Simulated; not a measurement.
# Random rock-salt alloy of CaS and PbS (64 atoms): cost and accuracy of settings, part 2 of 2

One fixed geometry of random rock-salt alloy of CaS and PbS (64 atoms) is solved on a ladder of settings. A setting counts as converged where the r.m.s. difference of forces stays under 1 % of the r.m.s. force.

Kohn-Sham DFT, PBE, PAW (set soft_2), plane waves.

The cell: 12 Pb, 32 S and 20 Ca. The host structure and its lattice constant were typed by rule, without a check against the phase diagram. Only the Γ point is sampled in the main run, in a cell whose shortest periodic width is 12 Å. No spin–orbit coupling is included.

So far. Step 4 (Dispersion D3(BJ)+ATM): Forces differ from the reference by 1.3 meV/Å r.m.s., 0.46 % of their size; the pressure by -2.1 GPa. Step 5 (K-mesh 2×2×2): Forces differ from the reference by 39 meV/Å r.m.s., 14 % of their size, far over a tolerance of 1 %; the energy by -14 meV/atom, the pressure by -0.18 GPa and the gap by -0.017 eV. It took 2.6 min and 7 cycles; the reference's time can't be set against it, since the two runs asked for unlike analyses.

### Step 6. Cutoff 500 eV

A higher cutoff tests whether the basis of the reference is converged. It goes from 420 to 500 eV.

input.yaml reads:

```yaml
crystal:
  lattice:
    - [11.5646, 0.0, 0.0]
    - [0.0, 11.5646, 0.0]
    - [0.0, 0.0, 11.5646]
  atoms:
    [... the 64 atom lines of step 2 ...]
kpoints:
  mp_grid: { grid: [1, 1, 1] }
hamiltonian:
  xc: pbe
scf:
  occupations: { method: gaussian, width: 0.025 }
output:
  forces: true
  stress: true
  populations: true
  dos:
    method: { smearing: { sigma: 0.15 } }
    de: 0.1
    projected: { site_lists: { Ca: [Ca], Pb: [Pb], S: [S] } }
  eigenvalues: true
basis:
  ecutwfc: "500 eV"
```

The run is started by

```bash
dft run input.yaml --threads 4 --pin off --max-ram 8192MiB --backend cpu --events-out ev --progress --plain --runs-dir out
```

Numbers of over 12 decimals in the logs are rounded to 6 here.

Output:

```text
[...]
Crystal: 64 atoms, lattice volume = 1546.649 Å³
Basis set: ecut = 500 eV, 39127 PW (Γ), exchange–correlation on 180×180×180 points (8 copies of the dense FFT grid, shifted against one another)
Bands: 344, of which v1, the nominal top of the filled ones, is band 280 counted from 1 (279 counted from 0)
Symmetry: 1 space group operations
[...]
k-points: 1
[...]
SCF iter   1: F=—  HF=-208176.411103 eV  |F-HF|=—  |Δ(HF+E_count)|=         —  Δρ=4.07e-3  dr2=3.22e-1  ethr=1.77e-3  ⟨swp⟩=10.0  Hψ=1818  notcnv=0  defer=28
[...]
SCF iter   7: F=—  HF=-208176.354355 eV  |F-HF|=—  |Δ(HF+E_count)|=   1.01e-6  Δρ=3.82e-6  dr2=3.21e-7  ethr=8.63e-10  ⟨swp⟩=2.0  Hψ=470  notcnv=0  defer=57
SCF iter   8: F=-208176.354355 eV  HF=-208176.354355 eV  |F-HF|=9.14e-9  |Δ(HF+E_count)|=   2.85e-7  Δρ=1.34e-6  dr2=5.76e-8  ethr=1.79e-11  ⟨swp⟩=17.0  Hψ=2312  notcnv=0
SCF 1 converged in 8 iterations: F = -208176.354355 eV  dr2 = 5.76e-8
[...]
SCF converged after 8 iterations
Free energy (F): -208176.354355 eV
[...]
Internal energy: -208176.354355 eV  (E = F + TS)
E sigma→0 (E₀):  -208176.354355 eV
Fermi energy:    8.381465 eV
[...]
Σ components = -208176.354355   (vs F -208176.354355, Δ=0.00e0)
--- Forces (eV/Å), atoms counted from 1 ---
  atom   1  Pb    -0.01096430    -0.24858587    -0.00021264
  atom   2  S      0.49074766     0.46489293    -0.01152586
  atom   3  Pb     0.04471945    -0.19876542     0.22832660
  atom   4  S     -0.18856243     0.04898236    -0.45336535
[...]
atom  64  S     -0.56050459     0.21321980     0.05302721
  max |Σ_I F_I| component: 1.70e-4 eV/Å
--- Stress (GPa, compression-positive) ---
        1.673607       0.002667       0.008599
        0.002667       3.035863      -0.000566
        0.008599      -0.000566       2.327524
  P = ⅓ Tr σ = 2.3457 GPa (23.457 kbar)
--- Band table (eV) ---
[...]
--- Löwdin populations: 64 sites ---
  site symbol       q [e]
     0     Pb     13.5278
     1      S      6.9763
     2     Pb     13.4848
[...]
63      S      7.1363
  spilling = 0.011157 (of n_electrons = 560.000000)
```

Run time: 22 s. Hardware: 4 threads of Arm Neoverse V2, shared host; peak memory 2.3 GiB.

Forces differ from the reference by 0.067 meV/Å r.m.s., 0.024 % of their size, well within a tolerance of 1 %; the energy by -0.26 meV/atom.

### Step 7. A changed input

A doubtful change is made on purpose, to see how the program answers.

This step: Kohn-Sham DFT, PBE, PAW (set soft_2), localised support functions (medium).

input.yaml, the sections that differ from step 6:

```yaml
scf:
  occupations: { method: gaussian, width: 0.025 }
  eigensolver: { kind: { support_functions: { accuracy: medium, spacing: 0.6 } } }
  max_iter: 75
output:
  forces: true
# crystal, kpoints, hamiltonian: as in step 6
# basis: removed
```

Output:

```text
Warning: scf.eigensolver.kind.support_functions: disabling space-group detection — the functions' gradient is summed over unrotated k-points, so no spatial operation reduces the k-mesh or symmetrises the density; time reversal is kept, so that k and −k are solved as one point where they differ and the mesh holds both, and exact exchange and, on two spinor components, a DFT+U term hold to it where the run has them: [...]
settings of this run that can trade accuracy for cost: scf.eigensolver.kind.support_functions [...]
[...]
Crystal: 64 atoms, lattice volume = 1546.649 Å³
Basis set: ecut = 420 eV, 30215 PW (Γ), exchange–correlation on 160×160×160 points (8 copies of the dense FFT grid, shifted against one another)
Bands: 336, of which v1, the nominal top of the filled ones, is band 280 counted from 1 (279 counted from 0)
Symmetry: 1 space group operations
k-points: 1
[...]
SCF iter   1: F=—  HF=-207895.285100 eV  |F-HF|=—  |Δ(HF+E_count)|=         —  Δρ=8.93e-2  dr2=2.71e2  ethr=1.00e-1
[...]
SCF iter  12: F=-207935.785676 eV  HF=-207935.785676 eV  |F-HF|=6.82e-8  |Δ(HF+E_count)|=   8.55e-8  Δρ=2.13e-6  dr2=1.73e-7  ethr=2.63e-10
SCF 1 converged in 12 iterations: F = -207935.924232 eV  dr2 = 1.73e-7
[...]
SCF converged after 12 iterations
Stability not checked: this state was not tested for a lower state beside it, because the mixer in use, unlike msr1, does not test its closes by its own steps (another_mixer; see scf.mixing.algorithm and scf.lower_state_search)
Free energy (F): -207935.924232 eV
[...]
Internal energy: -207935.924232 eV  (E = F + TS)
E sigma→0 (E₀):  -207935.924232 eV
Fermi energy:    8.175631 eV
[...]
--- Forces (eV/Å), atoms counted from 1 ---
  atom   1  Pb    -2.06560110    -9.15685523    -1.01371608
  atom   2  S      0.41376440     0.50799152    -0.07786174
  atom   3  Pb     0.66362824    -2.84877112     2.37403406
  atom   4  S     -0.05352589    -0.05378203    -0.46232225
  atom   5  Ca    -0.43140869    -0.33793668     0.63215225
  atom   6  S     -0.12795003     0.03907665     0.11587547
  atom   7  Ca    -0.57543582    -0.37584009     0.12132958
  atom   8  S     -0.02756304     0.53597997    -0.28101209
  atom   9  Pb    -4.95542980    -0.26520168     1.29762305
  atom  10  S      0.45429823    -0.47295728    -0.04483017
  atom  11  Ca    -0.55792754    -0.32344239    -0.08186781
  atom  12  S     -0.02922349    -0.02067048     0.39723695
  atom  13  Ca    -0.04098762     0.47977852    -1.10040957
  atom  14  S      0.33401611    -0.02035390    -0.12323378
[...]
atom  63  Pb     2.46168984    -4.96354177     0.16214952
  atom  64  S     -0.41640991     0.05305111     0.04786371
  max |Σ_I F_I| component: 1.14e1 eV/Å
--- Band table (eV) ---
[...]
guard bands above this table: 48 of the run's 336 bands (output.publish_guard_bands: true publishes all)
[...]
```

Elapsed: 22 s, on 4 threads; peak memory 1.5 GiB.

The program notes that the band table was not solved further than the SCF left it, the forces don't sum to zero within tolerance, the grid leaves an egg-box force and it switched symmetry off.

The SCF closed, but on a changed input, so its numbers are not taken as the system's.

The fault in the input: a grid far too coarse (support_functions.spacing = 0.6). The fix is to leave the spacing at the level's default.

How far it lies from the reference, the plane-wave single point:

```
r.m.s. difference of force components : 1566 meV/Å
longest difference of force vectors   : 9198 meV/Å
force difference over r.m.s. force    : 554.9 %
energy difference                     : 3756 meV/atom
gap difference                        : 0.0668 eV
```

### Step 8. What each setting buys

Each row is set against the plane-wave reference (Kohn-Sham DFT, PBE, PAW (set soft_2), plane waves; r.m.s. force component 0.282 eV/Å). Energies are set beside the reference only for runs with its functional, potentials and electron count. The program adds a Pulay correction for the finite basis to its stress, so pressure follows the cutoff otherwise than in a code without one. Times are for 4 threads of Arm Neoverse V2, shared host. The reference's time includes ELF and grids, which some other runs skip.

| run | Δ force, r.m.s. (meV/Å) | share of r.m.s. force (%) | Δ energy (meV/atom) | Δ pressure (GPa) | Δ gap (eV) | cycles | time | host memory (GiB) |
| --- | --- | --- | --- | --- | --- | --- | --- | --- |
| reference | - | - | - | - | - | 8 | 17 s | 1.8 |
| accuracy high | 0.019 | 0.0066 | 0 | 0 | 0 | 10 | 18 s | 1.9 |
| dispersion D3(BJ)+ATM | 1.28 | 0.455 | - | -2.07 | 0 | 8 | 15 s | 1.8 |
| k-mesh 2×2×2 | 39.4 | 14.0 | -14.1 | -0.181 | -0.0168 | 7 | 2.6 min | 6.1 |
| cutoff 500 eV | 0.067 | 0.0236 | -0.258 | 0 | 1.0e-4 | 8 | 22 s | 2.3 |

### Step 9. The reference in detail

The comparisons rest on this run, so its electronic structure is set out here.

Length of the force by element:

| element | coordination | atoms | mean length of the force (eV/Å) | spread | least | most |
| --- | --- | --- | --- | --- | --- | --- |
| Ca | all | 20 | 0.170 | 0.051 | 0.0807 | 0.249 |
| Pb | all | 12 | 0.210 | 0.0664 | 0.0724 | 0.306 |
| S | all | 32 | 0.629 | 0.211 | 0.0793 | 1.12 |

Löwdin charges by element (they lack the spilled electrons, 0.098 e an atom on average):

| element | coordination | atoms | mean charge (e) | spread | least | most |
| --- | --- | --- | --- | --- | --- | --- |
| Ca | all | 20 | 1.57 | 0.0196 | 1.53 | 1.61 |
| Pb | all | 12 | 0.471 | 0.032 | 0.418 | 0.519 |
| S | all | 32 | -0.963 | 0.141 | -1.14 | -0.72 |

Charge against the make-up of the first shell:

| Ca neighbours of S | atoms | mean charge (e) |
| --- | --- | --- |
| 2 | 5 | -0.737 |
| 3 | 7 | -0.858 |
| 4 | 11 | -0.988 |
| 5 | 9 | -1.14 |

Density of states as counts of states in windows of 0.5 eV (from the Fermi level), total and the larger projections:

| from (eV) | to (eV) | total | S p | Pb p | Pb s |
| --- | --- | --- | --- | --- | --- |
| -10 | -9.5 | 0.0 | 0.0 | 0.0 | 0.0 |
| -9.5 | -9 | 3.5 | 0.9 | 0.0 | 2.3 |
| -9 | -8.5 | 7.7 | 1.7 | 0.0 | 5.3 |
| -8.5 | -8 | 8.5 | 1.7 | 0.0 | 5.6 |
| -8 | -7.5 | 3.9 | 0.6 | 0.0 | 2.5 |
| -7.5 | -7 | 0.4 | 0.1 | 0.0 | 0.3 |
| -7 | -5.5 | 0.0 | 0.0 | 0.0 | 0.0 |
| -5.5 | -5 | 5.7 | 3.6 | 2.0 | 0.0 |
| -5 | -4.5 | 13.1 | 9.0 | 3.1 | 0.0 |
| -4.5 | -4 | 26.2 | 19.5 | 3.8 | 0.1 |
| -4 | -3.5 | 32.6 | 26.0 | 3.2 | 0.2 |
| -3.5 | -3 | 23.7 | 20.8 | 1.3 | 0.1 |
| -3 | -2.5 | 52.5 | 48.7 | 0.7 | 0.4 |
| -2.5 | -2 | 21.5 | 18.9 | 0.2 | 1.0 |
| -2 | -1.5 | 6.2 | 4.6 | 0.1 | 1.1 |
| -1.5 | -1 | 6.2 | 4.4 | 0.1 | 1.3 |
| -1 | -0.5 | 4.3 | 2.9 | 0.1 | 1.0 |
| -0.5 | 0.5 | 0.0 | 0.0 | 0.0 | 0.0 |
| 0.5 | 1 | 4.2 | 0.2 | 2.0 | 0.0 |
| 1 | 1.5 | 11.4 | 0.5 | 5.0 | 0.0 |
| 1.5 | 2 | 14.8 | 0.4 | 2.9 | 0.0 |
| 2 | 2.5 | 10.8 | 1.5 | 6.0 | 0.0 |
| 2.5 | 3 | 27.9 | 3.2 | 8.8 | 0.1 |

Between -26 and -10 eV lie 304 more states.

The stored curve holds about 520 of the 560 electrons; the rest, give or take the few that broadening carries across the Fermi level, lie in deeper levels below its range.

The levels nearest the highest filled one (over half full), pooled over k-points and spins:

| level less the highest filled one (eV) | occupation |
| --- | --- |
| -0.614 | 2 |
| -0.555 | 2 |
| -0.502 | 2 |
| -0.0872 | 2 |
| -0.0516 | 2 |
| 0 | 2 |
| 1.82 | 0 |
| 1.91 | 0 |
| 1.91 | 0 |
| 1.98 | 0 |
| 2.00 | 0 |
| 2.01 | 0 |

ELF in the ac plane at fractional y = 0.000, with atoms of Pb and S and Ca within 0.2 Å of it. It is the smooth field of the valence electrons, not physical close to the nuclei.

Ten even steps from '0' (0.02) to '9' (0.86), each cell a mean:
```
024337973699516999941798448952441
443226999998301576401589999731244
221002566653101121100134444210122
765310012100147888751123333211467
899720489851279999983244334423899
169932899993289613894342002424983
479822899982289735984243003424895
998610367630269999973134444312699
443100112110025666531012332100234
332114788875100121000256777520123
344227999998303799611699889952343
014338941599417999941798217962430
024338963699416999941799548962441
443226999998302577411589999841244
221102566653101121110145665410122
765300022200147888862001221002467
899821589851289999995037997205999
169922899993289713896169999606993
379922899982289835996159999506995
998720257520279999984014764104899
543200122210025666541011221101244
332114789885100122100368888620123
244227998998403899621699889842343
014338951499517999951797127952430
```
Columns run along a (11.6 Å), rows up along c (11.6 Å). Atoms in or near the plane, at fractional coordinates: Pb at (0.00, 0.00), S at (0.25, 0.00), Ca at (0.25, 0.25), S at (0.00, 0.25), Pb at (0.00, 0.50), S at (0.25, 0.50), Ca at (0.25, 0.75), S at (0.00, 0.75), Ca at (0.50, 0.00), S at (0.75, 0.00), Ca at (0.75, 0.25), S at (0.50, 0.25), Ca at (0.50, 0.50), S at (0.75, 0.50) and more.

Electrostatic potential energy in the ac plane at fractional y = 0.000, with atoms of Pb and S and Ca within 0.2 Å of it. With pseudopotentials it is smooth inside the atoms' cores, unlike the true potential.

Ten even steps from '0' (-43 eV) to '9' (10 eV), each cell a mean:
```
323899623259986200379973324799622
347999976789998655789998668999864
899999999999999999999999999999998
899999988899999999999998778999999
358998743478998644799963223699974
426998400037996233389842442489833
336998400048997332489841332589842
679999764579999766899985335899986
999999998999999999999999889999999
788999999999999888999999889999987
225899754589997533689996435899842
422798424258985100279973332699623
323798523259986100379984233799622
347999865789998645789998668999863
899999999999999989999999999999998
999999987889999999999998888999999
458998632368998644799975225899974
426997300037996233389861001689843
336998510148997332489862002799842
679999865689999766899987557899986
999999999999999999999999999999999
779999999999999888899999999999987
225899854579997423589986446899742
422798524248985100279973333799523
```
Columns run along a (11.6 Å; values clipped at the 3rd and 97th percentile), rows up along c (11.6 Å). Atoms in or near the plane, at fractional coordinates: Pb at (0.00, 0.00), S at (0.25, 0.00), Ca at (0.25, 0.25), S at (0.00, 0.25), Pb at (0.00, 0.50), S at (0.25, 0.50), Ca at (0.25, 0.75), S at (0.00, 0.75), Ca at (0.50, 0.00), S at (0.75, 0.00), Ca at (0.75, 0.25), S at (0.50, 0.25), Ca at (0.50, 0.50), S at (0.75, 0.50) and more.

Mean Löwdin charges: Ca +1.57, Pb +0.47, S -0.96 e (they miss 1.1 % of the electrons, so they add up to more than the cell's charge). The charge on S changes by -0.134 e for each Ca neighbour that takes the place of another kind, on average.

### Step 10. Structure statistics

These statistics describe the geometry on which the runs were made.

Density 4.63 g/cm³, 24.17 Å³ an atom.

Pair distribution functions g(r), in bins of 0.2 Å:

| r (Å) | total | S-S | S-Ca | S-Pb | Ca-Ca | Ca-Pb | Pb-Pb |
| --- | --- | --- | --- | --- | --- | --- | --- |
| 2.80 | 4.38 | 0.00 | 8.65 | 8.95 | 0.00 | 0.00 | 0.00 |
| 3.00 | 2.52 | 0.00 | 5.15 | 4.84 | 0.00 | 0.00 | 0.00 |
| 3.20 | 0.00 | 0.00 | 0.00 | 0.00 | 0.00 | 0.00 | 0.00 |
| 3.40 | 0.00 | 0.00 | 0.00 | 0.00 | 0.00 | 0.00 | 0.00 |
| 3.60 | 0.00 | 0.00 | 0.00 | 0.00 | 0.00 | 0.00 | 0.00 |
| 3.80 | 0.00 | 0.00 | 0.00 | 0.00 | 0.00 | 0.00 | 0.00 |
| 4.00 | 4.41 | 9.03 | 0.00 | 0.00 | 8.70 | 8.85 | 7.75 |
| 4.20 | 2.49 | 4.80 | 0.00 | 0.00 | 4.70 | 5.60 | 5.00 |
| 4.40 | 0.00 | 0.00 | 0.00 | 0.00 | 0.00 | 0.00 | 0.00 |
| 4.60 | 0.00 | 0.00 | 0.00 | 0.00 | 0.00 | 0.00 | 0.00 |
| 4.80 | 0.00 | 0.00 | 0.00 | 0.00 | 0.00 | 0.00 | 0.00 |
| 5.00 | 3.06 | 0.00 | 6.14 | 6.12 | 0.00 | 0.00 | 0.00 |
| 5.20 | 0.00 | 0.00 | 0.00 | 0.00 | 0.00 | 0.00 | 0.00 |
| 5.40 | 0.00 | 0.00 | 0.00 | 0.00 | 0.00 | 0.00 | 0.00 |
| 5.60 | 0.02 | 0.04 | 0.00 | 0.00 | 0.00 | 0.08 | 0.00 |
| 5.80 | 1.71 | 3.42 | 0.00 | 0.00 | 3.31 | 3.60 | 3.07 |
| 6.00 | 0.00 | 0.00 | 0.00 | 0.00 | 0.00 | 0.00 | 0.00 |
| 6.20 | 0.00 | 0.00 | 0.00 | 0.00 | 0.00 | 0.00 | 0.00 |
| 6.40 | 4.97 | 0.00 | 9.90 | 10.04 | 0.00 | 0.00 | 0.00 |
| 6.60 | 0.55 | 0.00 | 1.15 | 1.01 | 0.00 | 0.00 | 0.00 |
| 6.80 | 0.00 | 0.00 | 0.00 | 0.00 | 0.00 | 0.00 | 0.00 |
| 7.00 | 3.40 | 6.70 | 0.00 | 0.00 | 7.00 | 6.60 | 7.35 |
| 7.20 | 1.20 | 2.48 | 0.00 | 0.00 | 2.42 | 2.17 | 2.52 |
| 7.40 | 0.00 | 0.00 | 0.00 | 0.00 | 0.00 | 0.00 | 0.00 |
| 7.60 | 0.00 | 0.00 | 0.00 | 0.00 | 0.00 | 0.00 | 0.00 |
| 7.80 | 0.00 | 0.00 | 0.00 | 0.00 | 0.00 | 0.00 | 0.00 |

Bonds by pair of elements; cutoffs follow the first minimum of g(r), held within bounds set by covalent radii, and pairs that aren't listed don't count as bonded:

| pair A-B | cutoff (Å) | bonds | mean length (Å) | spread (Å) | shortest (Å) | B about A | A about B |
| --- | --- | --- | --- | --- | --- | --- | --- |
| S-Ca | 3.33 | 120 | 2.89 | 0.027 | 2.83 | 3.75 | 6 |
| S-Pb | 3.38 | 72 | 2.89 | 0.03 | 2.83 | 2.25 | 6 |

How many atoms have how many bonded neighbours:

| element | mean | 6 |
| --- | --- | --- |
| Ca | 6 | 20 |
| Pb | 6 | 12 |
| S | 6 | 32 |

Counting bonds as in the table, all Ca atoms have 6, all Pb atoms have 6 and all S atoms have 6 bonded neighbours.

Local excerpt of 13 atoms (numbers count through the whole input) about Ca37, picked at random; x, y, z are measured from there.

| atom | x | y | z | distance (Å) | bonds | Löwdin charge (e) | Fx | Fy | Fz (eV/Å) |
| --- | --- | --- | --- | --- | --- | --- | --- | --- | --- |
| Ca37 | 0.00 | 0.00 | 0.00 | 0.00 | 6 | 1.56 | 0.23 | -0.03 | -0.06 |
| S38 | -2.87 | 0.00 | -0.03 | 2.87 | 6 | -1.13 | 0.00 | -0.52 | 0.14 |
| S42 | 0.04 | -0.03 | 2.89 | 2.89 | 6 | -0.81 | -0.59 | 0.75 | -0.58 |
| S36 | 0.02 | 2.90 | -0.02 | 2.90 | 6 | -0.88 | 0.11 | -0.59 | 0.12 |
| S52 | 0.01 | -2.90 | -0.03 | 2.90 | 6 | -0.82 | -0.43 | 0.48 | -0.43 |
| S34 | 0.00 | -0.02 | -2.90 | 2.90 | 6 | -0.98 | -0.40 | 0.10 | 0.53 |
| S6 | 2.92 | -0.01 | -0.04 | 2.92 | 6 | -0.80 | -0.11 | 0.03 | 0.24 |
| Ca41 | -2.86 | -0.02 | 2.85 | 4.04 | 6 | 1.57 | 0.01 | -0.02 | 0.08 |
| Pb35 | -2.88 | 2.86 | 0.00 | 4.06 | 6 | 0.46 | -0.08 | 0.19 | -0.08 |
| Ca51 | -2.85 | -2.90 | 0.01 | 4.06 | 6 | 1.55 | -0.12 | -0.05 | -0.17 |
| Pb63 | 0.01 | -2.87 | 2.88 | 4.07 | 6 | 0.44 | 0.12 | -0.19 | 0.08 |
| Ca33 | -2.85 | 0.01 | -2.91 | 4.07 | 6 | 1.57 | -0.13 | -0.12 | 0.00 |
| Ca39 | 0.01 | 2.88 | -2.89 | 4.08 | 6 | 1.60 | 0.03 | 0.04 | -0.08 |

The column of bonds counts only the pairs S-Ca within 3.33 Å, S-Pb within 3.38 Å; other neighbours, such as metal atoms beside each other in a compound, aren't counted, and periodic images can show an atom twice.

### Step 11. What came out

* free energy per atom: -3252.7553 eV/atom
* density: 4.631 g/cm³
* pressure: 2.346 GPa
* r.m.s. force component: 0.2823 eV/Å
* gap (highest filled to lowest empty level): 1.823 eV
* wall time of the 6 DFT runs: 4.2 min

Tightening the reference moves its forces by 0.024 % with a cutoff of 500 eV, 14 % with the k-mesh 2×2×2 and 0.0066 % with the preset high at the same cutoff, so it isn't converged in k-sampling. The change to dispersion D3(BJ)+ATM moves the forces by 1.3 meV/Å r.m.s. (0.46 %).

Between filled and empty levels lie 1.82 eV (at Γ alone); a semilocal functional narrows such gaps, while the missing spin–orbit coupling widens them for these heavy elements, so the errors pull opposite ways. Counting bonds as in the table, all Ca atoms have 6, all Pb atoms have 6 and all S atoms have 6 bonded neighbours.

**Limits.** The geometry was built by rule, was displaced at random and isn't relaxed at this level: its force components are 0.28 eV/Å r.m.s. The pressure of 2.3 GPa belongs to a cell and atoms that aren't relaxed at this level.

[Logs are printed without paths, hosts, clocks, repeated set-up lines and the standing remarks that a program may print on its own settings, such as how far it seeks lower states.]

[Hosts, paths, dates, database ids (printed as entryN), source tags and the programs' standing remarks are cut or masked in the printed files.]
